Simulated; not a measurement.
# Dielectric response of GaP (110) films, part 2 of 7

How well do thin zincblende GaP (110) films screen a perpendicular field?

Plane-wave DFT, PBE, built-in PAW (the session's first sound run).

So far, gap on the k-mesh (eV): step 2 (relaxing the film, 10 atoms, units 5) 0.972.

### 3. Single point on the relaxed film, 10 atoms, units 5

The film was relaxed beforehand; a single point on the relaxed positions gives its levels and potential.

The input, input.yaml:

```yaml
crystal:
  lattice:
    - [3.85373196, 0.0, 0.0]
    - [0.0, 5.45, 0.0]
    - [0.0, 0.0, 25.7074639149]
  atoms:
    - { symbol: Ga, position: [0.5, 0.5501887051, 0.3635895299] }
    - { symbol: P, position: [0.0, 0.7619574065, 0.3393379474] }
    - { symbol: Ga, position: [0.0, -0.0247747361, 0.4210707272] }
    - { symbol: P, position: [0.5, 0.2289459059, 0.4240515642] }
    - { symbol: Ga, position: [0.5, 0.4808343769, 0.4999999997] }
    - { symbol: P, position: [0.0, 0.7365311026, 0.5000000011] }
    - { symbol: Ga, position: [0.0, -0.0247747413, 0.5789292721] }
    - { symbol: P, position: [0.5, 0.228945899, 0.5759484376] }
    - { symbol: Ga, position: [0.5, 0.5501886901, 0.6364104689] }
    - { symbol: P, position: [0.0, 0.7619573912, 0.6606620519] }
kpoints:
  mp_grid: { grid: [8, 6, 1] }
hamiltonian:
  xc: pbe
scf:
  occupations: { method: fixed }
  convergence: { dr2_threshold: 1.0e-09 }
efield:
  axis: 3
  dipole_correction: true
  ramp_position: 0.97
  ramp_width: 0.06
output:
  eigenvalues: true
  write_potential: true
  write_density: true
  volumetric_format: npy
```

Run with:

```
$ dft run input.yaml --threads 16 --pin off --max-ram 32768MiB --backend cpu --events-out ev --progress --plain --runs-dir out
```

Numbers of over 12 decimals in the logs are rounded to 6 here.

Output:

```text
[...]
Crystal: 10 atoms, lattice volume = 539.930 Å³
Basis set: ecut = 420 eV, 10575 PW (Γ)
Bands: 55, of which v1, the nominal top of the filled ones, is band 45 counted from 1 (44 counted from 0)
Symmetry: 2 space group operations
k-points: 20 of 48 (time reversal used)
[...]
SCF iter   1: F=—  HF=-22695.798584 eV  |F-HF|=—  |Δ(HF+E_count)|=         —  Δρ=1.75e-3  dr2=8.00e-2  ethr=1.77e-3  p=-0.000 e·Å  D=-6.32e-9 V/Å  ΔV_dip=0.00 eV  dr2_dipole=6.77e-14  V_vac-E_F(+/−)=5.18/5.18 eV  ⟨swp⟩=6.2  Hψ=4322  notcnv=0  defer=154
[...]
SCF iter   2: F=—  HF=-22695.788787 eV  |F-HF|=—  |Δ(HF+E_count)|=   9.80e-3  Δρ=1.30e-3  dr2=4.91e-2  ethr=8.89e-5  p=0.000 e·Å  D=3.86e-7 V/Å  ΔV_dip=-0.00 eV  dr2_dipole=3.03e-11  V_vac-E_F(+/−)=5.41/5.41 eV  ⟨swp⟩=4.2  Hψ=2325  notcnv=0  defer=160
density mixer auto → msr1: gapped (density of states about μ 0.08 of a free-electron gas's, 72 screened modes)
SCF iter   3: F=—  HF=-22695.782321 eV  |F-HF|=—  |Δ(HF+E_count)|=   6.47e-3  Δρ=6.14e-4  dr2=2.12e-3  ethr=5.46e-5  p=0.000 e·Å  D=8.44e-7 V/Å  ΔV_dip=-0.00 eV  dr2_dipole=1.87e-10  V_vac-E_F(+/−)=5.28/5.28 eV  ⟨swp⟩=3.2  Hψ=1276  notcnv=0  defer=160
[...]
SCF iter  12: F=-22695.782911 eV  HF=-22695.782911 eV  |F-HF|=5.82e-11  |Δ(HF+E_count)|=  4.95e-10  Δρ=7.13e-8  dr2=4.51e-11  ethr=1.11e-12  p=0.000 e·Å  D=7.18e-8 V/Å  ΔV_dip=-0.00 eV  dr2_dipole=1.31e-12  V_vac-E_F(+/−)=5.26/5.26 eV  ⟨swp⟩=16.1  Hψ=5914  notcnv=0
SCF 1 converged in 12 iterations: F = -22695.782911 eV  dr2 = 4.51e-11
[...]
SCF converged after 12 iterations
Free energy (F): -22695.782911 eV
[...]
Internal energy: -22695.782911 eV  (E = F + TS)
E sigma→0 (E₀):  -22695.782911 eV
Fermi energy:    -0.635770 eV
Dipole field:    D = -0.000001 V/Å  (p = -0.000003 e·Å, saw-weighted, corrected)
Work function:   Φ+ = 5.2569 eV   Φ− = 5.2568 eV
[...]
--- Band table (eV; the first three rows and the last of 20) ---
  k-point 0: bands = [... 41 lower, -1.2160, -1.0969, -0.9804, -0.6358, 1.0551, 1.2034, 1.6036, 1.7606, ... 6 higher]
  k-point 1: bands = [... 41 lower, -1.3472, -1.0923, -1.0801, -0.8847, 1.1003, 1.5016, 1.6075, 1.8390, ... 6 higher]
  k-point 2: bands = [... 41 lower, -1.4377, -1.3972, -1.3871, -1.1347, 0.9676, 1.3318, 1.7501, 1.7794, ... 6 higher]
  k-point 19: bands = [... 41 lower, -2.4253, -2.0901, -1.4048, -1.3025, 0.6132, 1.7278, 1.9489, 2.5858, ... 6 higher]
```

Wall time 6.1 s (16 threads of Arm Neoverse V2, shared host); peak memory 2.5 GiB; 92 s of CPU time.

The column dr2 measures how far the density is from self-consistency, as an energy; F and HF (Harris–Foulkes) agree once it is small.

This step gave:

- dipole along the normal: -2.58e-6 e·Å

Running mean over 1.927 Å of the planar mean; the ramp of the sawtooth is left out. Electron's electrostatic potential energy less the highest filled level against z:

z (Å), electron's electrostatic potential energy less the highest filled level (eV) and a bar from the least value:
```
        3       5.26 ##############################
        4       5.26 ##############################
        5       5.26 ##############################
        6       5.23 ##############################
        7       4.75 ############################
        8       0.83 ################
        9      -2.79 ####
       10      -3.75 #
       11      -3.85 #
       12      -3.30 ###
       13      -3.42 ##
       14      -3.35 ##
       15      -4.13 
       16      -3.50 ##
       17      -2.11 ######
       18       2.41 #####################
       19       5.03 #############################
       20       5.24 ##############################
       21       5.26 ##############################
       22       5.26 ##############################
```

The gap is 0.97 eV, with the valence edge 5.26 eV and the conduction edge 4.28 eV under the upper vacuum level.

### 4. Single point, 10 atoms, units 5, field 0.05 V/Å

A sawtooth potential applies the field, turning back in the middle of the vacuum. With the dipole correction the typed value is the field outside the slab. The induced dipole is small, so the SCF threshold is tight.

input.yaml, as its differences from that of step 3:

```diff
@@ -22,3 +22,3 @@
   occupations: { method: fixed }
-  convergence: { dr2_threshold: 1.0e-09 }
+  convergence: { dr2_threshold: 1.0e-10 }
 efield:
@@ -28,4 +28,4 @@
   ramp_width: 0.06
+  amplitude: 0.05
 output:
-  eigenvalues: true
   write_potential: true
```

Output:

```text
[...]
Crystal: 10 atoms, lattice volume = 539.930 Å³
Basis set: ecut = 420 eV, 10575 PW (Γ)
Bands: 55, of which v1, the nominal top of the filled ones, is band 45 counted from 1 (44 counted from 0)
Symmetry: 2 space group operations
k-points: 20 of 48 (time reversal used)
[...]
SCF iter   1: F=—  HF=-22697.554758 eV  |F-HF|=—  |Δ(HF+E_count)|=         —  Δρ=2.81e-2  dr2=6.17e0  ethr=3.10e-3  p=0.059 e·Å  D=1.98e-2 V/Å  ΔV_dip=-0.51 eV  dr2_dipole=2.08e-4  V_vac-E_F(+/−)=7.26/6.60 eV  ⟨swp⟩=5.8  Hψ=4204  notcnv=0  defer=145
[...]
SCF iter  14: F=-22695.784302 eV  HF=-22695.784302 eV  |F-HF|=9.46e-11  |Δ(HF+E_count)|=  7.35e-10  Δρ=1.26e-7  dr2=6.98e-11  ethr=1.00e-12  p=0.056 e·Å  D=1.86e-2 V/Å  ΔV_dip=-0.48 eV  dr2_dipole=8.90e-13  V_vac-E_F(+/−)=5.58/4.89 eV  ⟨swp⟩=15.8  Hψ=5544  notcnv=0
SCF 1 converged in 14 iterations: F = -22695.784302 eV  dr2 = 6.98e-11
[...]
SCF converged after 14 iterations
[...]
Free energy (F): -22695.784302 eV
[...]
Internal energy: -22695.784302 eV  (E = F + TS)
E sigma→0 (E₀):  -22695.784302 eV
Fermi energy:    -0.635644 eV
Dipole field:    D = 0.018648 V/Å  (p = 0.055643 e·Å, saw-weighted, corrected)
Work function:   not extracted (applied field tilts the vacuum); planar V_es + V_field profile in the machine report
[...]
--- Band table (eV; the first three rows and the last of 20) ---
  k-point 0: bands = [... 41 lower, -1.2164, -1.0967, -0.9806, -0.6356, 1.0547, 1.2029, 1.6037, 1.7602, ... 6 higher]
  k-point 1: bands = [... 41 lower, -1.3474, -1.0927, -1.0799, -0.8844, 1.0999, 1.5004, 1.6083, 1.8389, ... 6 higher]
  k-point 2: bands = [... 41 lower, -1.4396, -1.3975, -1.3850, -1.1345, 0.9671, 1.3317, 1.7482, 1.7808, ... 6 higher]
  k-point 19: bands = [... 41 lower, -2.4256, -2.0902, -1.4055, -1.3018, 0.6129, 1.7278, 1.9487, 2.5849, ... 6 higher]
```

Wall time 6.6 s (16 threads); peak memory 2.5 GiB.

This step gave:

| Item | Value |
| --- | --- |
| gap on the k-mesh | 0.9715 eV |
| dipole along the normal | 0.05564 e·Å |

The dipole is 0.0556 e·Å, and the gap on the mesh 0.972 eV.

### 5. Single point, 10 atoms, units 5, field -0.05 V/Å

input.yaml, as its differences from that of step 4:

```diff
@@ -28,3 +28,3 @@
   ramp_width: 0.06
-  amplitude: 0.05
+  amplitude: -0.05
 output:
```

Output:

```text
[...]
Crystal: 10 atoms, lattice volume = 539.930 Å³
Basis set: ecut = 420 eV, 10575 PW (Γ)
Bands: 55, of which v1, the nominal top of the filled ones, is band 45 counted from 1 (44 counted from 0)
Symmetry: 2 space group operations
k-points: 20 of 48 (time reversal used)
[...]
k-point 0: bands = [... 41 lower, -1.2164, -1.0967, -0.9806, -0.6356, 1.0547, 1.2029, 1.6037, 1.7602, ... 6 higher]
  k-point 1: bands = [... 41 lower, -1.3474, -1.0927, -1.0799, -0.8844, 1.0999, 1.5004, 1.6083, 1.8389, ... 6 higher]
  k-point 2: bands = [... 41 lower, -1.4396, -1.3975, -1.3850, -1.1345, 0.9671, 1.3317, 1.7482, 1.7808, ... 6 higher]
  k-point 19: bands = [... 41 lower, -2.4256, -2.0902, -1.4055, -1.3018, 0.6129, 1.7278, 1.9487, 2.5849, ... 6 higher]
[key lines of the parts left out:]
SCF converged after 14 iterations
Free energy (F): -22695.784302 eV
Fermi energy:    -0.635644 eV
Dipole field:    D = -0.018648 V/Å  (p = -0.055643 e·Å, saw-weighted, corrected)
```

Run time: 6.6 s. Hardware: 16 threads; peak memory 2.5 GiB; 100 s of CPU time.

The dipole is -0.0556 e·Å, and the gap on the mesh 0.972 eV.

### 6. Response with the atoms held, 10 atoms, units 5

This step: plane-wave DFT, PBE, built-in PAW; response to a field along the normal, atoms held.

The two fields give this film's response with the atoms held: the electronic part.

Numbers from this step:

```yaml
equivalent_conductor_thickness_p_eps_0ae: 9.588 Å
distance_between_the_outer_atoms: 8.260 Å
thickness: 9.634 Å
inner_field_over_outer_field: 0.08512
local_eps_in_the_middle: 11.75
```

Local field over the applied field, running mean. From the potentials at -0.05 and 0.05 V/Å; running mean over 1.927 Å, taken twice. Table of local field over applied field by z:

| z (Å) | local field over applied field |
| --- | --- |
| 4 | 0.999 |
| 5 | 0.991 |
| 6 | 0.939 |
| 7 | 0.751 |
| 8 | 0.432 |
| 9 | 0.169 |
| 10 | 0.0800 |
| 11 | 0.0835 |
| 12 | 0.0863 |
| 13 | 0.0844 |
| 14 | 0.0871 |
| 15 | 0.0804 |
| 16 | 0.0899 |
| 17 | 0.228 |
| 18 | 0.530 |
| 19 | 0.824 |
| 20 | 0.964 |
| 21 | 0.995 |

The induced electron density oscillates, so the rows of the table below give means over windows of 2 Å about each position, cut where the curve ends. Its maxima inside the range that stand out by 2 % of the span (Å: e/Å³ per V/Å): 7.7: 0.00307, 9.3: 9.2e-4, 11.6: 6.1e-4, 13.4: 5.1e-4, 15.4: 7.3e-4, 16.9: -7.3e-4. Its minima: 8.9: 7.3e-4, 10.3: -7.3e-4, 12.4: -5.1e-4, 14.1: -6.1e-4, 16.4: -9.2e-4, 18.0: -0.00307.

Electrons, planar mean, per unit field. The induced electron density by z; means over each step:

z (Å), induced electron density (e/Å³ per V/Å) and a bar from the least value:
```
     4.86    0.00005 ###############
     6.86    0.00146 ##############################
     8.86    0.00118 ###########################
    10.86   -0.00009 ##############
    12.86    0.00000 ###############
    14.86    0.00009 ################
    16.86   -0.00119 ###
    18.86   -0.00146 
    20.86   -0.00005 ##############
```

By hand: between -0.05 and 0.05 V/Å the dipole changes by 0.1113 e·Å, a slope of 1.113 e·Å²/V. A perfect conductor of thickness t has p = ε₀AEt, so t = 180.95 × 1.113 / 21.003 = 9.59 Å (e/ε₀ = 180.95 V·Å, A in Å²).

The induced dipole is that of a conductor 9.59 Å thick.

### 7. Field on, atoms free, 10 atoms, field 0.05 V/Å

This step: plane-wave DFT, PBE, built-in PAW.

Now the atoms may follow the field. A weak field makes forces of meV/Å to tens of meV/Å, so the force tolerance is set well below the usual one.

input.yaml, as its differences from that of step 5:

```diff
@@ -28,3 +28,6 @@
   ramp_width: 0.06
-  amplitude: -0.05
+  amplitude: 0.05
+relax:
+  f_tol: 0.0006
+  max_steps: 70
 output:
```

Output:

```text
[...]
Crystal: 10 atoms, lattice volume = 539.930 Å³
Basis set: ecut = 420 eV, 10575 PW (Γ), exchange–correlation on 54×80×360 points (8 copies of the dense FFT grid, shifted against one another)
Bands: 55, of which v1, the nominal top of the filled ones, is band 45 counted from 1 (44 counted from 0)
Symmetry: 2 space group operations
k-points: 20 of 48 (time reversal used)
[...]
SCF iter   1: F=—  HF=-22697.554625 eV  |F-HF|=—  |Δ(HF+E_count)|=         —  Δρ=2.81e-2  dr2=6.17e0  ethr=3.10e-3  p=0.059 e·Å  D=1.98e-2 V/Å  ΔV_dip=-0.51 eV  dr2_dipole=2.11e-4  V_vac-E_F(+/−)=7.26/6.60 eV  ⟨swp⟩=5.8  Hψ=4151  notcnv=0  defer=146
[...]
SCF iter  14: F=-22695.784308 eV  HF=-22695.784308 eV  |F-HF|=2.91e-11  |Δ(HF+E_count)|=  6.88e-10  Δρ=1.24e-7  dr2=7.00e-11  ethr=1.00e-12  p=0.056 e·Å  D=1.86e-2 V/Å  ΔV_dip=-0.48 eV  dr2_dipole=9.34e-13  V_vac-E_F(+/−)=5.58/4.89 eV  ⟨swp⟩=8.0  Hψ=6524  notcnv=0
SCF 1 converged in 14 iterations: F = -22695.784308 eV  dr2 = 7.00e-11
[...]
relax step   1: F+E_penalty+E_count = -22695.78430786 eV  Δ(F+E_penalty+E_count) = +0.000e0 eV  max|allowed force component| = 1.216e-2 eV/Å  Δτ_max = 0.0000 Å  (14 SCF iters, accepted)
[...]
SCF iter   8: F=-22695.784329 eV  HF=-22695.784329 eV  |F-HF|=4.00e-11  |Δ(HF+E_count)|=  1.42e-10  Δρ=5.97e-8  dr2=1.32e-11  ethr=1.00e-12  p=0.056 e·Å  D=1.89e-2 V/Å  ΔV_dip=-0.48 eV  dr2_dipole=1.82e-14  V_vac-E_F(+/−)=5.58/4.89 eV  ⟨swp⟩=7.2  Hψ=5878  notcnv=0
SCF 2 converged in 8 iterations: F = -22695.784329 eV  dr2 = 1.32e-11
relax step   2: F+E_penalty+E_count = -22695.78432922 eV  Δ(F+E_penalty+E_count) = -2.136e-5 eV  max|allowed force component| = 3.404e-3 eV/Å  Δτ_max = 0.0007 Å  (8 SCF iters, accepted)
SCF iter   1: F=—  HF=-22695.784447 eV  |F-HF|=—  |Δ(HF+E_count)|=         —  Δρ=3.47e-5  dr2=6.73e-6  ethr=1.77e-7  p=0.056 e·Å  D=1.89e-2 V/Å  ΔV_dip=-0.48 eV  dr2_dipole=1.44e-6  V_vac-E_F(+/−)=5.58/4.89 eV  ⟨swp⟩=2.4  Hψ=1909  notcnv=0  defer=156
[...]
SCF iter   7: F=-22695.784332 eV  HF=-22695.784332 eV  |F-HF|=2.18e-11  |Δ(HF+E_count)|=  1.49e-10  Δρ=1.47e-7  dr2=8.44e-11  ethr=1.00e-12  p=0.057 e·Å  D=1.90e-2 V/Å  ΔV_dip=-0.49 eV  dr2_dipole=5.55e-12  V_vac-E_F(+/−)=5.58/4.90 eV  ⟨swp⟩=7.2  Hψ=6728  notcnv=0
SCF 3 converged in 7 iterations: F = -22695.784332 eV  dr2 = 8.44e-11
relax step   3: F+E_penalty+E_count = -22695.78433207 eV  Δ(F+E_penalty+E_count) = -2.852e-6 eV  max|allowed force component| = 3.266e-4 eV/Å  Δτ_max = 0.0009 Å  (7 SCF iters, accepted)
NSCF: frozen V_eff on 20 k-points
[...]
SCF converged after 7 iterations
[...]
Free energy (F): -22695.784332 eV
[...]
Internal energy: -22695.784332 eV  (E = F + TS)
E sigma→0 (E₀):  -22695.784332 eV
Fermi energy:    -0.635058 eV
Dipole field:    D = 0.018960 V/Å  (p = 0.056573 e·Å, saw-weighted, corrected)
Work function:   not extracted (applied field tilts the vacuum); planar V_es + V_field profile in the machine report
[...]
--- Forces (eV/Å), atoms counted from 1 ---
  atom   1  Ga     0.00000000     0.00010916     0.00007279
  atom   2  P      0.00000000     0.00011516     0.00027937
  atom   3  Ga     0.00000000    -0.00014980    -0.00020186
  atom   4  P      0.00000000     0.00022577     0.00000022
  atom   5  Ga     0.00000000     0.00018847    -0.00016601
  atom   6  P      0.00000000    -0.00013214    -0.00030434
  atom   7  Ga     0.00000000     0.00007206    -0.00007402
  atom   8  P      0.00000000    -0.00032660     0.00006398
  atom   9  Ga     0.00000000    -0.00005628     0.00006822
  atom  10  P      0.00000000    -0.00004593     0.00026312
  max |Σ_I F_I| component: 1.49e-6 eV/Å
--- Band table (eV; the first three rows and the last of 20) ---
  k-point 0: bands = [... 41 lower, -1.2166, -1.0967, -0.9800, -0.6351, 1.0546, 1.2036, 1.6039, 1.7599, ... 6 higher]
  k-point 1: bands = [... 41 lower, -1.3473, -1.0920, -1.0801, -0.8838, 1.1003, 1.5010, 1.6080, 1.8391, ... 6 higher]
  k-point 2: bands = [... 41 lower, -1.4382, -1.3973, -1.3852, -1.1346, 0.9674, 1.3320, 1.7493, 1.7802, ... 6 higher]
  k-point 19: bands = [... 41 lower, -2.4257, -2.0900, -1.4051, -1.3023, 0.6127, 1.7276, 1.9485, 2.5853, ... 6 higher]
--- Relaxed structure (3 steps of the walk, 3 accepted, 0 SCFs on fresh bases) ---
  F+E_penalty+E_count = -22695.78433207 eV   max|allowed force component| = 3.266e-4 eV/Å
  atoms:
    - { symbol: Ga, position: [0.500000, 0.550065, 0.363598] }
    - { symbol: P, position: [0.0, 0.761819, 0.339306] }
    - { symbol: Ga, position: [0.0, -0.024841, 0.421071] }
    - { symbol: P, position: [0.500000, 0.228887, 0.424036] }
    - { symbol: Ga, position: [0.500000, 0.480808, 0.500022] }
    - { symbol: P, position: [0.0, 0.736525, 0.499972] }
    - { symbol: Ga, position: [0.0, -0.024781, 0.578947] }
    - { symbol: P, position: [0.500000, 0.229002, 0.575952] }
    - { symbol: Ga, position: [0.500000, 0.550342, 0.636443] }
    - { symbol: P, position: [0.0, 0.762174, 0.660653] }
```

It took 12 s on 16 threads; peak memory 2.5 GiB.

No atom moved by 0.005 Å in the relaxation.

Numbers from this step:

```yaml
gap_on_the_k_mesh: 0.9712 eV
dipole_along_the_normal: 0.05657 e·Å
```

The relaxation took 3 steps and lowered the energy by 2.4e-5 eV; the largest force on the free atoms ends at 3.3e-4 eV/Å.

The dipole is 0.0566 e·Å, and the gap on the mesh 0.971 eV.

### 8. Relaxing in the field, 10 atoms, field -0.05 V/Å

The opposite sign, again from the field-free geometry; the difference of the two cancels what relaxes without a field.

input.yaml, as its differences from that of step 7:

```diff
@@ -28,3 +28,3 @@
   ramp_width: 0.06
-  amplitude: 0.05
+  amplitude: -0.05
 relax:
```

Output:

```text
[...]
Crystal: 10 atoms, lattice volume = 539.930 Å³
Basis set: ecut = 420 eV, 10575 PW (Γ), exchange–correlation on 54×80×360 points (8 copies of the dense FFT grid, shifted against one another)
Bands: 55, of which v1, the nominal top of the filled ones, is band 45 counted from 1 (44 counted from 0)
Symmetry: 2 space group operations
k-points: 20 of 48 (time reversal used)
[...]
- { symbol: Ga, position: [0.0, -0.024781, 0.421053] }
    - { symbol: P, position: [0.500000, 0.229002, 0.424048] }
    - { symbol: Ga, position: [0.500000, 0.480808, 0.499978] }
    - { symbol: P, position: [0.0, 0.736525, 0.500028] }
    - { symbol: Ga, position: [0.0, -0.024841, 0.578929] }
    - { symbol: P, position: [0.500000, 0.228887, 0.575964] }
    - { symbol: Ga, position: [0.500000, 0.550065, 0.636402] }
    - { symbol: P, position: [0.0, 0.761819, 0.660694] }
[key lines of the parts left out:]
SCF converged after 7 iterations
Free energy (F): -22695.784332 eV
Fermi energy:    -0.635058 eV
Dipole field:    D = -0.018960 V/Å  (p = -0.056573 e·Å, saw-weighted, corrected)
```

Elapsed: 12 s, on 16 threads; peak memory 2.5 GiB.

Hardly anything moved in the relaxation; the energy changed by under 0.2 meV an atom.

The relaxation took 3 steps and lowered the energy by 2.4e-5 eV; the largest force on the free atoms ends at 3.3e-4 eV/Å.

The dipole is -0.0566 e·Å, and the gap on the mesh 0.971 eV.

### 9. Response with the atoms relaxed, 10 atoms, units 5

This step: plane-wave DFT, PBE, built-in PAW; response to a field along the normal, atoms relaxed.

The two relaxed runs give the static response.

Numbers from this step:

| Property | Result |
| --- | --- |
| equivalent conductor thickness p/(ε₀AE) | 9.748 Å |
| distance between the outer atoms | 8.261 Å |
| inner field over outer field | 0.08518 |
| local ε in the middle | 11.74 |

Local field over the applied field, running mean. From the potentials at -0.05 and 0.05 V/Å; running mean over 1.927 Å, taken twice. Local field over applied field against z:

| z (Å) | local field over applied field |
| --- | --- |
| 4.0 | 0.999 |
| 4.5 | 0.997 |
| 5.0 | 0.991 |
| 5.5 | 0.974 |
| 6.0 | 0.934 |
| 6.5 | 0.853 |
| 7.0 | 0.742 |
| 7.5 | 0.602 |
| 8.0 | 0.443 |
| 8.5 | 0.298 |
| 9.0 | 0.166 |
| 9.5 | 0.0744 |
| 10.0 | 0.0411 |
| 10.5 | 0.0370 |
| 11.0 | 0.0500 |
| 11.5 | 0.0725 |
| 12.0 | 0.0779 |
| 12.5 | 0.0880 |
| 13.0 | 0.0930 |
| 13.5 | 0.0799 |
| 14.0 | 0.0772 |
| 14.5 | 0.0600 |
| 15.0 | 0.0399 |
| 15.5 | 0.0377 |
| 16.0 | 0.0544 |
| 16.5 | 0.121 |
| 17.0 | 0.240 |
| 17.5 | 0.381 |
| 18.0 | 0.537 |
| 18.5 | 0.687 |
| 19.0 | 0.811 |
| 19.5 | 0.905 |
| 20.0 | 0.961 |
| 20.5 | 0.985 |
| 21.0 | 0.995 |
| 21.5 | 0.998 |

The induced dipole is that of a conductor 9.75 Å thick.

(Continued in part 3 of 7.)

[Logs are printed without paths, hosts, clocks, repeated set-up lines and the standing remarks that a program may print on its own settings, such as how far it seeks lower states.]

[Hosts, paths, dates, database ids (printed as entryN), source tags and the programs' standing remarks are cut or masked in the printed files.]

[Maps of the electrostatic potential energy from the program leave out the sawtooth potential of an applied field or a dipole correction, so their vacuum need not be flat; planar profiles and work functions include it.]
